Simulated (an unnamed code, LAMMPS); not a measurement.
# A frame of liquid (Rb,Na,Cs)Cl from 1400 K, run at 300 K (88 atoms) in motion, part 3 of 3

Aim: follow a frame of liquid (Rb,Na,Cs)Cl from 1400 K, run at 300 K (88 atoms) for a short time with forces from DFT, then look at structure and electrons in the last frame.

unnamed code; Kohn-Sham DFT, PBE, PAW (set soft_2), plane waves.

The cell: 7 Rb, 25 Na, 12 Cs and 44 Cl. The starting topology of bonds comes from the classical model. The cell was made at 1400 K but the dynamics is set to 300 K: the trajectory isn't one at 1400 K. The ion parameters were fitted for water, not for melts. Sampling is at Γ alone, for a cell whose shortest periodic width is 15 Å.

So far, density (g/cm³): step 4 (distances and neighbours late in the run) 1.99.

### 5. Single point at the last frame (continued)

States in the cell by windows of 1 eV, zero at the Fermi level; the larger projections on atomic orbitals stand beside the total:

```
from (eV)  to (eV)  total   Cl p  Cs p  Na s
      -10       -9   14.2    0.2  13.9   0.0
       -9       -8   57.8    0.8  56.5   0.1
       -8       -5    0.0    0.0   0.0   0.0
       -5       -4    0.4    0.4   0.0   0.0
       -4       -3   95.5   89.5   0.3   3.3
       -3       -2  156.5  152.2   0.7   0.9
       -2       -1   11.6   11.3   0.0   0.0
       -1        1    0.0    0.0   0.0   0.0
        1        2    2.0    0.0   0.0   0.6
        2        3   13.2    0.8   0.1   4.3
        3        4   50.3    2.3   0.1  13.0
        4        5   74.0    1.6   0.1  10.3
```

Between -26 and -10 eV lie 304 more states.

The stored curve holds about 640 of the 704 electrons; the rest, give or take the few that broadening carries across the Fermi level, lie in deeper levels below its range.

The levels nearest the highest filled one (over half full), pooled over k-points and spins:

```csv
level less the highest filled one (eV),occupation
-0.291,2
-0.261,2
-0.232,2
-0.215,2
-0.0432,2
0,2
3.33,0
4.09,0
4.11,0
4.22,0
4.31,0
4.39,0
```

Valence density in the ac plane at fractional y = 0.136, with atoms of Rb and Na and Cs and Cl within 0.2 Å of it. It is the smooth field of the valence electrons, not physical close to the nuclei.

Ten steps, logarithmic in the rise over the least value, from '0' (0 e/Å³) to '9' (13 e/Å³), each cell a mean:
```
4321013444442100013455421000001110000001244
1100013432443100001222210000111100000000011
0000012344431000000000000012444320000000000
0000000111100000000000000123555431000000000
0000011110000000000011100013454321012210000
0001244431000000001222210001121100012210000
0012455543101587411222210000000000011110000
0002355542102799610111000000000000011110000
0000122211001244200000000000000000000000000
0000000000011211000000000000000000000000000
0010000000123432100000000000000001333310000
2333210000134443100000000000000013555531001
4554310000012221100000000000000013555531012
3444310000000000011000000000000001344310012
1222100000000000244100000000000000000000000
0011211000000000122100000000123332100000000
0234443200000000000000000001345553100000000
1344244310000001111000000001245543100000000
1344444310000001111000000000123321000000000
0123332100000000000000000000001110000000000
0000000000000000000000000000123332100000000
2110000000000000000000000001344344310000122
5421000000000000001232210001344344310002355
5531001233321000013455421000133443100012454
```
Columns run along a (15.3 Å), rows up along c (15.3 Å). Atoms in or near the plane, at fractional coordinates: Rb at (0.83, 0.49), Na at (0.34, 0.69), Cs at (0.21, 0.94), Cs at (0.10, 0.26), Cs at (0.73, 0.07), Cl at (0.99, 0.02).

ELF in the ac plane at fractional y = 0.136, with atoms of Rb and Na and Cs and Cl within 0.2 Å of it. It is the smooth field of the valence electrons, not physical close to the nuclei.

Ten even steps from '0' (0.00) to '9' (0.88), each cell a mean:
```
9973059964799500489999985100012332100157999
7630179831599610157888751013554321000014567
2100048999998400001222100158999986200000112
0000001245542000000000000279989997200000000
0013455421000000002456420158999983002210000
0157999997510000014788862014787630002200000
0268997899611565303788873000121000222222100
0258999998402645510466642000000002567665300
0014688763100133100011110000000001334443100
0000011100246654310000000000000000011000000
4553100002789999741000000000000026888751002
8999741004799999730002343100000279966994027
9999973001578987410014565310000169966993048
9999973000134431011003454200000014799851048
6765420000000000355200111000245421012100025
0123444210000000122000000014799997420000000
3799899851000123221100000027999999851000000
7993049972000356776520000016999999851000001
6997579972001357776420000003678876420000001
1479998630000134443100000000011111000000000
1001221000000000000000000002689998630001222
8742000000000000002344420016996369961015788
9986100123320000357899862016995259961048998
7996115899986100589999985102699999730169985
```
Columns run along a (15.3 Å), rows up along c (15.3 Å). Atoms in or near the plane, at fractional coordinates: Rb at (0.83, 0.49), Na at (0.34, 0.69), Cs at (0.21, 0.94), Cs at (0.10, 0.26), Cs at (0.73, 0.07), Cl at (0.99, 0.02).

Mean Löwdin charges: Cl -0.72, Cs +0.84, Na +0.73, Rb +0.82 e (they miss 0.34 % of the electrons, so they add up to more than the cell's charge).

A closer look about Cl86, which bears the longest force: 15 atoms, nearest first, numbered in the order of the input, with positions taken from that point.

```
atom      x      y      z  distance (Å)  bonds  Löwdin charge (e)     Fx     Fy  Fz (eV/Å)
Cl86   0.00   0.00   0.00          0.00      4              -0.72  -0.56   0.49      -0.69
Na26   0.59  -0.42   2.36          2.47      4               0.74   0.18   0.23       0.26
Na24  -0.85   1.11  -2.71          3.05      5               0.72   0.15   0.16      -0.22
 Rb7   2.93  -0.46  -1.44          3.30      4               0.81   0.03   0.38      -0.18
Cl58   1.73  -2.83   0.18          3.32      5              -0.72   0.15  -0.40       0.21
Cs41  -2.55   2.03   1.18          3.46      5               0.84  -0.24   0.29       0.07
Na16  -0.16  -3.42  -1.52          3.75      4               0.71   0.02   0.08      -0.52
 Rb1   0.27   4.16  -0.15          4.17      4               0.81   0.31   0.04      -0.30
Cl69   0.57   2.91   2.93          4.17      4              -0.74  -0.08  -0.18      -0.41
Cl63  -0.82  -1.64  -3.82          4.24      5              -0.72   0.12   0.06       0.10
Cl78  -3.76   1.50  -2.01          4.52      5              -0.72   0.12   0.08       0.04
Cl74  -3.14  -0.31   3.34          4.60      4              -0.75   0.22  -0.13       0.22
Cl73   1.89   1.87  -3.75          4.60      4              -0.72   0.00  -0.20       0.01
Cs35  -2.82  -3.19   1.91          4.67      4               0.85   0.03  -0.31      -0.32
 Rb2  -3.63  -1.47  -2.57          4.69      5               0.79  -0.47  -0.41       0.16
```

The column of bonds counts only the pairs Cl-Na within 3.56 Å, Cl-Cs within 4.05 Å, Cl-Rb within 3.77 Å; other neighbours, such as metal atoms beside each other in a compound, aren't counted, and periodic images can show an atom twice.

### 6. What came out

```
mean temperature, second half                    : 524.6 K
temperature swing, second half                   : 32.92 K
free energy per atom                             : -1996.9139 eV/atom
pressure                                         : -0.3098 GPa
r.m.s. force component                           : 0.2427 eV/Å
gap (highest filled to lowest empty level) : 3.331 eV
wall time of the 2 DFT runs                      : 25 min
```

Over the second half of 108 fs the temperature averages 525 K, falling from about 541 to 477 K (means over the first and last quarter of that half). The mean temperature of 525 K lies well off the 300 K of the input, so the thermostat hasn't yet brought the run to equilibrium. The run spans 0.11 ps, too short for its means to be equilibrium values. The highest filled and lowest empty levels differ by 3.33 eV (at Γ alone); a semilocal functional tends to put such gaps too low. In a disordered cell it changes from sample to sample and from frame to frame.

What to keep in mind: The pressure of a single frame lacks the kinetic term, about 0.18 GPa here.

Wall times in the study that this comes from, which may hold more runs than are used here (Cs12Rb7Na25Cl44, 88 atoms), on shared hosts:

| program | run | level | k-mesh | cutoff | hardware | wall time |
| --- | --- | --- | --- | --- | --- | --- |
| unnamed code | dynamics of 54 steps | PBE | 1×1×1 | 420 eV | 4 threads of Arm Neoverse V1 | 23 min |
| unnamed code | SCF and DOS | PBE | 1×1×1 | 420 eV | 4 threads of Arm Neoverse V1 | 69 s |

[Logs are printed without paths, hosts, clocks, repeated set-up lines and the standing remarks that a program may print on its own settings, such as how far it seeks lower states.]

[Hosts, paths, dates, database ids (printed as entryN), source tags and the programs' standing remarks are cut or masked in the printed files.]
